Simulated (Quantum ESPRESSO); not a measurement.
# Carriers in PbF2 (invented, CdI2 type), part 3 of 5

How do electrons and holes move in PbF2 (invented, CdI2 type)? Find the band edges, their curvature and the transport coefficients against doping.

Quantum ESPRESSO 7.5; DFT PBE, scalar-relativistic, plane waves, SSSP efficiency pseudopotentials.

So far, gap on the ground-state mesh (eV): step 2 (a first look on a coarse mesh) 3.27; step 3 (relaxing cell and atoms, occupations fixed, SCF threshold …) 3.04. The relaxed cell has a = 3.983, c = 5.080 Å (conventional setting).

## 4. Ground state

The self-consistent density of the unstrained cell, on which its band runs build.

The input, scf.in:

```
&CONTROL
  calculation = 'scf'
  prefix      = 'x'
  outdir      = './tmp'
  pseudo_dir  = './pseudo'
  tprnfor     = .true.
  tstress     = .true.
/
&SYSTEM
  ibrav       = 0
  nat         = 3
  ntyp        = 2
  ecutwfc     = 60.0
  ecutrho     = 480.0
  occupations = 'fixed'
  nbnd        = 16
/
&ELECTRONS
  conv_thr         = 1.0d-12
  mixing_beta      = 0.7
  electron_maxstep = 100
/
ATOMIC_SPECIES
 Pb    207.2000  Pb.upf
 F      18.9984  F.upf
CELL_PARAMETERS angstrom
     3.982809094    0.000000000    0.000000000
    -1.991404547    3.449213853    0.000000000
     0.000000000    0.000000000    5.080068683
ATOMIC_POSITIONS crystal
 Pb     0.000000000   0.000000000   0.000000000
 F      0.333333333   0.666666667   0.197558868
 F      0.666666667   0.333333333   0.802441132
K_POINTS automatic
 6 6 4 0 0 0
```

Run with:

```sh
$ OMP_NUM_THREADS=1 mpirun -n 4 pw.x -nk 4 -in scf.in > scf.out
```

Log:

```text
[banner, memory and clock lines left out]
Program PWSCF v.7.5

     file Pb.upf: wavefunction(s)  6S renormalized
     Message from routine setup:
     using ibrav=0 with symmetry is DISCOURAGED, use correct ibrav instead

     G-vector sticks info

     bravais-lattice index     =            0
     lattice parameter (alat)  =       7.5264  a.u.
     unit-cell volume          =     470.9511 (a.u.)^3
     number of atoms/cell      =            3
     number of atomic types    =            2
     number of electrons       =        28.00
     number of Kohn-Sham states=           16
     kinetic-energy cutoff     =      60.0000  Ry
     charge density cutoff     =     480.0000  Ry
     scf convergence threshold =      1.0E-12
     mixing beta               =       0.7000
     number of iterations used =            8  plain     mixing
     Exchange-correlation=  SLA  PW   PBX  PBC
                           (   1   4   3   4   0   0   0)

     celldm(1)=   7.526418  celldm(2)=   0.000000  celldm(3)=   0.000000
     celldm(4)=   0.000000  celldm(5)=   0.000000  celldm(6)=   0.000000

     crystal axes: (cart. coord. in units of alat)
               a(1) = (   1.000000   0.000000   0.000000 )
               a(2) = (  -0.500000   0.866025   0.000000 )
               a(3) = (   0.000000   0.000000   1.275499 )

     reciprocal axes: (cart. coord. in units 2 pi/alat)
               b(1) = (  1.000000  0.577350 -0.000000 )
               b(2) = (  0.000000  1.154701  0.000000 )
               b(3) = (  0.000000 -0.000000  0.784007 )

     PseudoPot. # 1 for Pb read from file:
     ./pseudo/Pb.upf
     Pseudo is Projector augmented-wave + core cor, Zval = 14.0
     Shape of augmentation charge: PSQ
     Using radial grid of 1281 points,  6 beta functions with:
                l(1) =   0
                l(2) =   0
                l(3) =   1
                l(4) =   1
                l(5) =   2
                l(6) =   2
     Q(r) pseudized with 0 coefficients

     PseudoPot. # 2 for F  read from file:
     ./pseudo/F.upf
     Pseudo is Ultrasoft, Zval =  7.0
     Using radial grid of  799 points,  4 beta functions with:
                l(1) =   0
                l(2) =   0
                l(3) =   1
                l(4) =   1
     Q(r) pseudized with  8 coefficients,  rinner =    0.950   0.950   0.950

     atomic species   valence    mass     pseudopotential
     Pb               14.00   207.20000     Pb( 1.00)
     F                 7.00    18.99840     F ( 1.00)

     12 Sym. Ops., with inversion, found

   Cartesian axes

     site n.     atom                  positions (alat units)
         1        Pb     tau(   1) = (   0.0000000   0.0000000   0.0000000  )
         2        F      tau(   2) = (  -0.0000000   0.5773503   0.2519861  )
         3        F      tau(   3) = (   0.5000000   0.2886751   1.0235128  )

     number of k points=    24
                       cart. coord. in units 2pi/alat
        k(    1) = (   0.0000000   0.0000000   0.0000000), wk =   0.0138889
        k(    2) = (   0.0000000   0.0000000   0.1960017), wk =   0.0277778
        k(    3) = (   0.0000000   0.0000000  -0.3920035), wk =   0.0138889
        k(    4) = (   0.0000000   0.1924501   0.0000000), wk =   0.0833333
        k(    5) = (   0.0000000   0.1924501   0.1960017), wk =   0.0833333
        k(    6) = (   0.0000000   0.1924501  -0.3920035), wk =   0.0833333
        k(    7) = (   0.0000000   0.3849002   0.0000000), wk =   0.0833333
        k(    8) = (   0.0000000   0.3849002   0.1960017), wk =   0.0833333
        k(    9) = (   0.0000000   0.3849002  -0.3920035), wk =   0.0833333
        k(   10) = (   0.0000000  -0.5773503   0.0000000), wk =   0.0416667
        k(   11) = (   0.0000000  -0.5773503   0.1960017), wk =   0.0833333
        k(   12) = (   0.0000000  -0.5773503  -0.3920035), wk =   0.0416667
        k(   13) = (   0.1666667   0.2886751   0.0000000), wk =   0.0833333
        k(   14) = (   0.1666667   0.2886751   0.1960017), wk =   0.1666667
        k(   15) = (   0.1666667   0.2886751  -0.3920035), wk =   0.0833333
        k(   16) = (   0.1666667   0.4811252   0.0000000), wk =   0.1666667
        k(   17) = (   0.1666667   0.4811252   0.1960017), wk =   0.1666667
        k(   18) = (   0.1666667   0.4811252  -0.3920035), wk =   0.1666667
        k(   19) = (   0.3333333   0.5773503   0.0000000), wk =   0.0277778
        k(   20) = (   0.3333333   0.5773503   0.1960017), wk =   0.0555556
        k(   21) = (   0.3333333   0.5773503  -0.3920035), wk =   0.0277778
        k(   22) = (   0.0000000   0.1924501  -0.1960017), wk =   0.0833333
        k(   23) = (   0.0000000   0.3849002  -0.1960017), wk =   0.0833333
        k(   24) = (  -0.1666667   0.4811252  -0.1960017), wk =   0.1666667

     Dense  grid:    83677 G-vectors     FFT dimensions: (  54,  54,  72)

     Smooth grid:    29477 G-vectors     FFT dimensions: (  40,  40,  48)

     Initial potential from superposition of free atoms

     starting charge      27.9976, renormalised to      28.0000
     Starting wfcs are   17 randomized atomic wfcs
     Checking if some PAW data can be deallocated...

     per-process dynamical memory:    55.9 Mb

     Self-consistent Calculation

     iteration #  1     ecut=    60.00 Ry     beta= 0.70
     Davidson diagonalization with overlap
     ethr =  1.00E-02,  avg # of iterations =  2.0

     total energy              =    -967.65379059 Ry
     estimated scf accuracy    <       0.59913046 Ry

     iteration #  2     ecut=    60.00 Ry     beta= 0.70
     Davidson diagonalization with overlap
     ethr =  2.14E-03,  avg # of iterations =  4.2

     total energy              =    -967.70582416 Ry
     estimated scf accuracy    <       1.22575120 Ry

     iteration #  3     ecut=    60.00 Ry     beta= 0.70
     Davidson diagonalization with overlap
     ethr =  2.14E-03,  avg # of iterations =  3.0

     total energy              =    -967.96120572 Ry
     estimated scf accuracy    <       0.00868426 Ry

     iteration #  4     ecut=    60.00 Ry     beta= 0.70
     Davidson diagonalization with overlap
     ethr =  3.10E-05,  avg # of iterations =  5.2

     total energy              =    -967.96719804 Ry
     estimated scf accuracy    <       0.00092631 Ry

     iteration #  5     ecut=    60.00 Ry     beta= 0.70
     Davidson diagonalization with overlap
     ethr =  3.31E-06,  avg # of iterations =  4.7

     total energy              =    -967.96752020 Ry
     estimated scf accuracy    <       0.00002585 Ry

     iteration #  6     ecut=    60.00 Ry     beta= 0.70
     Davidson diagonalization with overlap
     ethr =  9.23E-08,  avg # of iterations =  6.5

     total energy              =    -967.96755800 Ry
     estimated scf accuracy    <       0.00000717 Ry

     iteration #  7     ecut=    60.00 Ry     beta= 0.70
     Davidson diagonalization with overlap
     ethr =  2.56E-08,  avg # of iterations =  2.1

     total energy              =    -967.96755732 Ry
     estimated scf accuracy    <       0.00000391 Ry

     iteration #  8     ecut=    60.00 Ry     beta= 0.70
     Davidson diagonalization with overlap
     ethr =  1.40E-08,  avg # of iterations =  2.4

     total energy              =    -967.96755778 Ry
     estimated scf accuracy    <       0.00000004 Ry

     iteration #  9     ecut=    60.00 Ry     beta= 0.70
     Davidson diagonalization with overlap
     ethr =  1.30E-10,  avg # of iterations = 10.4

     total energy              =    -967.96755799 Ry
     estimated scf accuracy    <       0.00000024 Ry

     iteration # 10     ecut=    60.00 Ry     beta= 0.70
     Davidson diagonalization with overlap
     ethr =  1.30E-10,  avg # of iterations =  2.0

     total energy              =    -967.96755796 Ry
     estimated scf accuracy    <       0.00000012 Ry

     iteration # 11     ecut=    60.00 Ry     beta= 0.70
     Davidson diagonalization with overlap
     ethr =  1.30E-10,  avg # of iterations =  4.0

     total energy              =    -967.96755797 Ry
     estimated scf accuracy    <          1.9E-09 Ry

     iteration # 12     ecut=    60.00 Ry     beta= 0.70
     Davidson diagonalization with overlap
     ethr =  6.62E-12,  avg # of iterations =  5.0

     total energy              =    -967.96755797 Ry
     estimated scf accuracy    <          2.8E-09 Ry

     iteration # 13     ecut=    60.00 Ry     beta= 0.70
     Davidson diagonalization with overlap
     ethr =  6.62E-12,  avg # of iterations =  2.0

     total energy              =    -967.96755797 Ry
     estimated scf accuracy    <          1.7E-10 Ry

     iteration # 14     ecut=    60.00 Ry     beta= 0.70
     Davidson diagonalization with overlap
     ethr =  6.00E-13,  avg # of iterations =  4.6

     total energy              =    -967.96755797 Ry
     estimated scf accuracy    <          1.3E-11 Ry

     iteration # 15     ecut=    60.00 Ry     beta= 0.70
     Davidson diagonalization with overlap
     ethr =  1.00E-13,  avg # of iterations =  2.5

     total energy              =    -967.96755797 Ry
     estimated scf accuracy    <          4.7E-12 Ry

     iteration # 16     ecut=    60.00 Ry     beta= 0.70
     Davidson diagonalization with overlap
     ethr =  1.00E-13,  avg # of iterations =  1.0

     End of self-consistent calculation

          k = 0.0000 0.0000 0.0000 (  3659 PWs)   bands (ev):

   -18.6344 -18.2890 -12.6729 -12.6214 -12.6214 -12.5850 -12.5850  -3.4344
    -0.0655  -0.0655   0.0687   0.0687   0.5967   0.6288   6.3682   9.7135

          k = 0.0000 0.0000 0.1960 (  3708 PWs)   bands (ev):

   -18.6263 -18.2973 -12.6698 -12.6217 -12.6217 -12.5850 -12.5850  -3.4330
    -0.0758  -0.0758   0.0836   0.0836   0.3461   0.9247   5.7398   9.7320

          k = 0.0000 0.0000-0.3920 (  3744 PWs)   bands (ev):

   -18.6176 -18.3060 -12.6667 -12.6221 -12.6221 -12.5849 -12.5849  -3.4315
    -0.0843  -0.0843   0.0968   0.0968   0.2421   1.0807   5.2697   9.7512

          k = 0.0000 0.1925 0.0000 (  3688 PWs)   bands (ev):

   -18.5964 -18.3191 -12.6688 -12.6225 -12.6058 -12.5640 -12.5499  -3.6403
    -0.3930  -0.3569   0.1055   0.2461   0.6095   1.0791   6.7491   8.4120

          k = 0.0000 0.1925 0.1960 (  3686 PWs)   bands (ev):

   -18.5894 -18.3260 -12.6660 -12.6229 -12.6061 -12.5639 -12.5501  -3.6359
    -0.3414  -0.3313   0.0556   0.2219   0.5162   1.1856   6.1129   8.7132

          k = 0.0000 0.1925-0.3920 (  3722 PWs)   bands (ev):

   -18.5815 -18.3339 -12.6631 -12.6233 -12.6063 -12.5639 -12.5502  -3.6276
    -0.4028  -0.3298   0.1570   0.2251   0.4083   1.2817   5.6223   8.9099

          k = 0.0000 0.3849 0.0000 (  3702 PWs)   bands (ev):

   -18.5142 -18.3830 -12.6655 -12.6286 -12.6099 -12.5174 -12.4403  -3.9967
    -0.7671  -0.6953   0.1354   0.3641   0.5708   1.7699   7.0284   7.8744

          k = 0.0000 0.3849 0.1960 (  3695 PWs)   bands (ev):

   -18.5113 -18.3854 -12.6637 -12.6292 -12.6097 -12.5173 -12.4407  -3.9814
    -0.7730  -0.6657   0.1489   0.3329   0.5382   1.7375   6.8447   7.6891

          k = 0.0000 0.3849-0.3920 (  3692 PWs)   bands (ev):

[...]
k = 0.0000-0.5774 0.0000 (  3678 PWs)   bands (ev):

[...]
k = 0.0000-0.5774 0.1960 (  3690 PWs)   bands (ev):

[...]
k = 0.0000-0.5774-0.3920 (  3680 PWs)   bands (ev):

[...]
k = 0.1667 0.2887 0.0000 (  3693 PWs)   bands (ev):

[...]
k = 0.1667 0.2887 0.1960 (  3706 PWs)   bands (ev):

[...]
k = 0.1667 0.2887-0.3920 (  3700 PWs)   bands (ev):

[...]
k = 0.1667 0.4811 0.0000 (  3692 PWs)   bands (ev):

[...]
k = 0.1667 0.4811 0.1960 (  3701 PWs)   bands (ev):

[...]
k = 0.1667 0.4811-0.3920 (  3700 PWs)   bands (ev):

[...]
k = 0.3333 0.5774 0.0000 (  3687 PWs)   bands (ev):

[...]
k = 0.3333 0.5774 0.1960 (  3654 PWs)   bands (ev):

[...]
k = 0.3333 0.5774-0.3920 (  3702 PWs)   bands (ev):

   -18.4401 -18.4401 -12.6477 -12.6138 -12.6138 -12.4371 -12.4371  -4.1460
    -0.9485  -0.9485  -0.3212   0.6035   0.6035   2.2260   7.1902   8.4723

          k = 0.0000 0.1925-0.1960 (  3686 PWs)   bands (ev):

   -18.5889 -18.3266 -12.6659 -12.6229 -12.6060 -12.5639 -12.5500  -3.6320
    -0.4421  -0.3554   0.1849   0.2493   0.4903   1.1927   6.0591   8.7382

          k = 0.0000 0.3849-0.1960 (  3695 PWs)   bands (ev):

   -18.5081 -18.3888 -12.6634 -12.6291 -12.6098 -12.5173 -12.4403  -3.9729
    -0.8744  -0.6779   0.2365   0.3481   0.5365   1.8015   6.4904   7.9596

          k =-0.1667 0.4811-0.1960 (  3701 PWs)   bands (ev):

   -18.4641 -18.4222 -12.6582 -12.6205 -12.6122 -12.4857 -12.4101  -4.1200
    -0.9767  -0.7839  -0.0058   0.4413   0.5648   2.0739   6.9862   7.9270

     highest occupied, lowest unoccupied level (ev):     2.2260    5.2697

!    total energy              =    -967.96755797 Ry
     estimated scf accuracy    <          4.9E-13 Ry

     The total energy is the sum of the following terms:
     one-electron contribution =    -128.69287131 Ry
     hartree contribution      =      82.48306644 Ry
     xc contribution           =     -63.04187204 Ry
     ewald contribution        =    -130.27742829 Ry
     one-center paw contrib.   =    -728.43845277 Ry

     convergence has been achieved in  16 iterations

     Forces acting on atoms (cartesian axes, Ry/au):

     atom    1 type  1   force =     0.00000000   -0.00000000    0.00000000
     atom    2 type  2   force =    -0.00000000   -0.00000000   -0.00003799
     atom    3 type  2   force =     0.00000000    0.00000000    0.00003799

     Total force =     0.000054     Total SCF correction =     0.000000

     Computing stress (Cartesian axis) and pressure

          total   stress  (Ry/bohr**3)                   (kbar)     P=       -0.01
   0.00000051  -0.00000000   0.00000000            0.08       -0.00        0.00
  -0.00000000   0.00000051   0.00000000           -0.00        0.08        0.00
  -0.00000000  -0.00000000  -0.00000132           -0.00       -0.00       -0.19

     XML data file, charge density, pseudopotentials, collected wavefunctions
```

Elapsed: 18 s, on 4 MPI ranks of Arm Neoverse V1, shared host; peak memory 0.17 GiB; 74 s of CPU time.

At this level the gap is 3.04 eV on the k-mesh of the self-consistent run, which can miss the band edges.

(Part 3 of 5 ends here.)

[Launcher and loader lines and one remark on files are left out of these logs.]

[Logs are printed without paths, hosts, clocks, repeated set-up lines and the standing remarks that a program may print on its own settings, such as how far it seeks lower states.]

[Hosts, paths, dates, database ids (printed as entryN), source tags and the programs' standing remarks are cut or masked in the printed files.]
